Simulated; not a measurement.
# From PBEsol to G0W0: GeH/GeH (chair bilayer)

Wanted: the fundamental gap of GeH/GeH (chair bilayer) with a many-body correction, and what it costs.

Method: PBEsol, then G0W0 on it, plane waves, PAW.

Report form: the programs' logs are mostly left out.

## 1. Starting point

The cell holds 8 atoms: 4 Ge and 4 H. Cell: a = 4.003 Å, b = 4.003 Å, c = 39.800 Å, α = 90.0°, β = 90.0°, γ = 120.0°. Regions: layer 1 (GeH), 4 atoms (2 Ge and 2 H); layer 2 (GeH), 4 atoms (2 Ge and 2 H). Vacuum lies along c.

The structure was relaxed with PBEsol-D3(BJ). The runs that relaxed it are not among those shown. The Coulomb interaction is cut off across the vacuum.

## 2. The PBEsol band structure

The cheap functional maps the bands first; the places of the edges decide which points the dearer methods must see.

This step: DFT, PBEsol, plane waves, PAW; PAW set soft_1.

File input.yaml:

```yaml
crystal:
  lattice:
    - [4.0028251011, 0.0, 0.0]
    - [-2.0014125505, 3.4665482244, 0.0]
    - [0.0, 0.0, 39.8]
  atoms:
    - { symbol: Ge, position: [0.3333333333, 0.6666666667, 0.4530991326] }
    - { symbol: Ge, position: [0.6666666667, 0.3333333333, 0.434800514] }
    - { symbol: H, position: [0.3333333333, 0.6666666667, 0.4918624217] }
    - { symbol: H, position: [0.6666666667, 0.3333333333, 0.3959434081] }
    - { symbol: Ge, position: [0.3333333333, 0.6666666667, 0.5651946197] }
    - { symbol: Ge, position: [0.0, 0.0, 0.5468925416] }
    - { symbol: H, position: [0.3333333333, 0.6666666667, 0.6040565919] }
    - { symbol: H, position: [0.0, 0.0, 0.5080985572] }
  periodic: [true, true, false]
kpoints:
  mp_grid: { grid: [6, 6, 1] }
  band_path:
    path:
      - [0, 0, 0]
      - [0.5, 0, 0]
      - [0.3333333333333, 0.3333333333333, 0]
      - [0, 0, 0]
    npoints: 10
hamiltonian:
  xc: pbesol
  pseudopotentials: { kind: paw, paw: { folder: soft_1 }, xc_functional: pbe }
scf:
  occupations: { method: fermi_dirac, width: 0.02 }
  n_extra_bands: 6
output:
  eigenvalues: true
  write_density: true
  write_potential: true
  elf: true
  volumetric_format: npy
```

Started as:

```console
$ dft run input.yaml --threads 4 --pin off --max-ram 17510MiB --backend cpu --events-out ev --progress --plain --runs-dir out
```

Elapsed: 12 s, on 4 threads of Arm Neoverse V1, shared host; peak memory 0.98 GiB; 45 s of CPU time.

This step gave:

* filled bands: 30
* gap: 1.084 eV
* valence top at: Γ
* conduction bottom at: Γ
* least direct gap: 1.084 eV
* cell height: 39.8 Å
* thickness between outer atoms: 8.283 Å
* ionisation potential (top face): 4.800 eV
* electron affinity (top face): 3.716 eV

The gap is direct, at Γ.

Electronic bands along the path, in eV, zero at the top of the highest nominally filled band:

```tsv
point	band 27	band 28	band 29	band 30	band 31	band 32	band 33	band 34
Γ	-0.09	-0.09	0.00	0.00	1.08	1.39	3.71	4.04
halfway	-2.61	-1.98	-1.07	-0.94	2.16	2.39	3.76	4.57
M	-2.87	-2.62	-1.70	-1.56	1.74	1.96	3.33	3.98
halfway	-2.94	-2.89	-2.55	-2.38	3.26	3.42	3.84	3.94
K	-3.51	-3.07	-2.92	-2.68	3.56	3.74	3.93	5.13
halfway	-2.69	-2.31	-1.74	-1.52	3.65	3.68	3.73	3.85
Γ	-0.09	-0.09	0.00	0.00	1.08	1.39	3.71	4.04
```

Valence density in the ca plane at fractional y = 0.667, with atoms of Ge and H within 0.2 Å of it. It is the smooth field of the valence electrons, not physical close to the nuclei.

Values in e/Å³, 6 rows by 16 columns, each cell a mean:
```
 0  0  0  0  0  0  0  0  0  0  0  0  0  0  0  0
 0  0  0  0  0  0  0  0  0  0  0  0  0  0  0  0
 0  0  0  0  0  0  0  0  0  1  0  0  0  0  1  0
 0  0  0  0  0  0  0  0  0 14  2  1  0  3 13  1
 0  0  0  0  0  0  0  0  0  7  1  0  0  2  7  1
 0  0  0  0  0  0  0  0  0  0  0  0  0  0  0  0
```
Columns run along c (16.0 Å, from fractional 0.21 to 0.62 of the cell), rows up along a (4.0 Å). Atoms in or near the plane, at fractional coordinates: Ge at (0.45, 0.33), H at (0.49, 0.33), Ge at (0.57, 0.33), H at (0.60, 0.33).

ELF in the ca plane at fractional y = 0.667, with atoms of Ge and H within 0.2 Å of it. It is the smooth field of the valence electrons, not physical close to the nuclei.

Values in units of 1e-1, 6 rows by 16 columns, each cell a mean:
```
0.0 0.0 0.0 0.0 0.0 0.4 4.6 4.8 3.5 5.1 1.5 1.0 2.8 4.7 3.6 0.4
0.0 0.0 0.0 0.0 0.0 0.3 3.5 3.8 3.6 5.6 1.8 0.7 2.4 5.2 4.1 1.0
0.0 0.0 0.0 0.0 0.0 0.0 0.3 0.6 4.1 5.3 4.6 4.3 1.5 5.7 4.4 6.9
0.0 0.0 0.0 0.0 0.0 0.0 0.0 0.3 3.7 3.0 5.6 9.4 1.9 3.6 3.1 9.3
0.0 0.0 0.0 0.0 0.0 0.0 0.0 0.3 3.8 3.0 5.7 8.8 1.7 4.1 3.0 9.1
0.0 0.0 0.0 0.0 0.0 0.1 0.7 1.2 4.1 6.0 3.7 2.3 1.5 6.1 4.7 5.0
```
Columns run along c (16.0 Å, from fractional 0.21 to 0.62 of the cell), rows up along a (4.0 Å). Atoms in or near the plane, at fractional coordinates: Ge at (0.45, 0.33), H at (0.49, 0.33), Ge at (0.57, 0.33), H at (0.60, 0.33).

## 3. One-shot GW

Now the one-shot GW correction: screening in the RPA, then the self-energy of the levels asked for. This step takes PAW set soft_1 files.

This step: G0W0 on PBEsol, plane waves, PAW; PAW set soft_1.

input.yaml, the sections that differ from step 2:

```yaml
kpoints:
  mp_grid: { grid: [6, 6, 1] }
scf:
  occupations: { method: fixed }
  convergence: { dr2_threshold: 1.0e-10 }
gw:
  n_empty_bands: 511
  ecut_chi: 55.0
  qp_bands: [v2, c2]
  qp_kpoints: band_edges
  screening: { model: contour_deformation }
# crystal, hamiltonian: as in step 2
# output: removed
```

Elapsed: 9.6 min, on 4 threads; peak memory 7.1 GiB.

This step gave:

```
bands summed                                 : 541
plane waves in the screening matrix          : 559
q-points in the mesh                         : 36
G0W0 gap on the mesh                         : 2.059 eV
k of the valence top                         : 0, 0, 0
k of the conduction bottom                   : 0, 0, 0
starting gap on the mesh                     : 1.084 eV
Z at the valence top                         : 0.7181
Z at the conduction bottom                   : 0.7273
least direct G0W0 gap on the computed points : 2.059 eV
```

The gap on the mesh goes from 1.08 eV to 2.06 eV, a correction of +0.97 eV. Between the two edge states, bare exchange in place of the xc potential would open the gap by 5.14 eV, and correlation takes back 4.16 eV.

Limits: finite bands, cutoff and mesh; coarse mesh for a sheet; no spin-orbit coupling. v1 is the top filled band, c1 the lowest empty one. The levels before and after the correction (eV, zero at the valence-band top of each column):

```tsv
	conduction bottom	valence top
Kohn-Sham	1.08	0.00
G0W0	2.06	0.00
```

```tsv
	level	occupation	energy (eV)
Kohn-Sham	Γ v2-v1	2	0.000
Kohn-Sham	Γ c1	0	1.084
Kohn-Sham	Γ c2	0	1.393
G0W0	Γ v2-v1	2	0.000
G0W0	Γ c1	0	2.059
G0W0	Γ c2	0	2.272
```

How the two edges are built up, in eV (the quasiparticle level is the starting level plus Σx plus Σc less Vxc):

```tsv
run	edge	start	Σx	Σc	Vxc	Z	QP
G0W0	valence top	-4.83	-15.48	1.06	-14.16	0.72	-5.09
G0W0	conduction bottom	-3.75	-10.80	-3.11	-14.62	0.73	-3.03
```

## 4. What spin-orbit coupling does to the gap

The many-body steps leave out spin-orbit coupling, so its effect is taken from a two-component run, with twice the bands.

This step: DFT, PBEsol with spin-orbit coupling, plane waves, PAW; PAW set soft_1.

Changes to input.yaml since step 3:

```diff
@@ -17,13 +17,19 @@
   mp_grid: { grid: [6, 6, 1] }
+  band_path:
+    path: [[0.0, 0.0, 0.0], [0.5, 0.0, 0.0], [0.3333333333, 0.3333333333, 0.0]]
+    npoints: 1
 hamiltonian:
   xc: pbesol
-  pseudopotentials: { kind: paw, paw: { folder: soft_1 }, xc_functional: pbe }
+  pseudopotentials: { kind: paw_fr, paw: { folder: soft_1 }, xc_functional: pbe }
 scf:
-  occupations: { method: fixed }
-  convergence: { dr2_threshold: 1.0e-10 }
-gw:
-  n_empty_bands: 511
-  ecut_chi: 55.0
-  qp_bands: [v2, c2]
-  qp_kpoints: band_edges
-  screening: { model: contour_deformation }
+  occupations: { method: fermi_dirac, width: 0.02 }
+  n_extra_bands: 12
+magnetization:
+  noncollinear: true
+  spin_orbit: true
+output:
+  eigenvalues: true
+  write_density: true
+  write_potential: true
+  elf: true
+  volumetric_format: npy
```

Run time: 46 s. Hardware: 4 threads; peak memory 2.9 GiB; 3 min of CPU time.

This step gave:

- gap: 0.9883 eV
- valence top at: Γ
- conduction bottom at: Γ
- least direct gap: 0.9883 eV
- cell height: 39.8 Å
- thickness between outer atoms: 8.283 Å
- ionisation potential (top face): 4.703 eV
- electron affinity (top face): 3.715 eV

The gap stands −0.10 eV against PBEsol.

With spin-orbit coupling the PBEsol gap goes from 1.084 eV to 0.988 eV, a change of −0.096 eV, read at the same corners and edge points and on the mesh. Added to the G0W0 gap, 2.059 eV, it gives 1.963 eV.

## 5. Outcome

```
PBEsol gap                 : 1.08 eV, direct
G0W0 gap on the mesh       : 2.06 eV, from k = Γ to k = Γ
with the spin-orbit change : 1.96 eV
GW settings                : 6×6×1 mesh, 511 empty bands, screening to 55 eV, PAW set soft_1 files
known limits               : not at the basis limit; coarse mesh for a sheet
```

**Reading.** G0W0 changes the gap by +0.97 eV, from 1.08 eV to 2.06 eV on the mesh: the valence edge shifts by −0.25 eV and the conduction edge by +0.72 eV on the run's own scale; in a sheet such absolute shifts are far from their band limit. Z is 0.72 and 0.73 at the edges, as usual for well-defined quasiparticles. The GW step took 9.6 min, about 50 times the 12 s of the PBEsol step. Bands and cutoff are finite, so the gap is not at the basis limit. The miss can reach some tenths of an eV and take either sign; the mesh is an error of its own. The mesh in the plane is coarse for a sheet; gap and any exciton binding can still move on denser ones.

[Paths, hosts, dates, memory and timing lines, banners, echoed tables and standing remarks are left out of the program output.]

[Logs are printed without paths, hosts, clocks, repeated set-up lines and the standing remarks that a program may print on its own settings, such as how far it seeks lower states.]

[Runs of the session that timed out or met a known fault of the program may be left out.]

[Cells called generated may have been cut or substituted from an entry of the Crystallography Open Database or the Materials Project.]

[Hosts, paths, dates, database ids (printed as entryN), source tags and the programs' standing remarks are cut or masked in the printed files.]
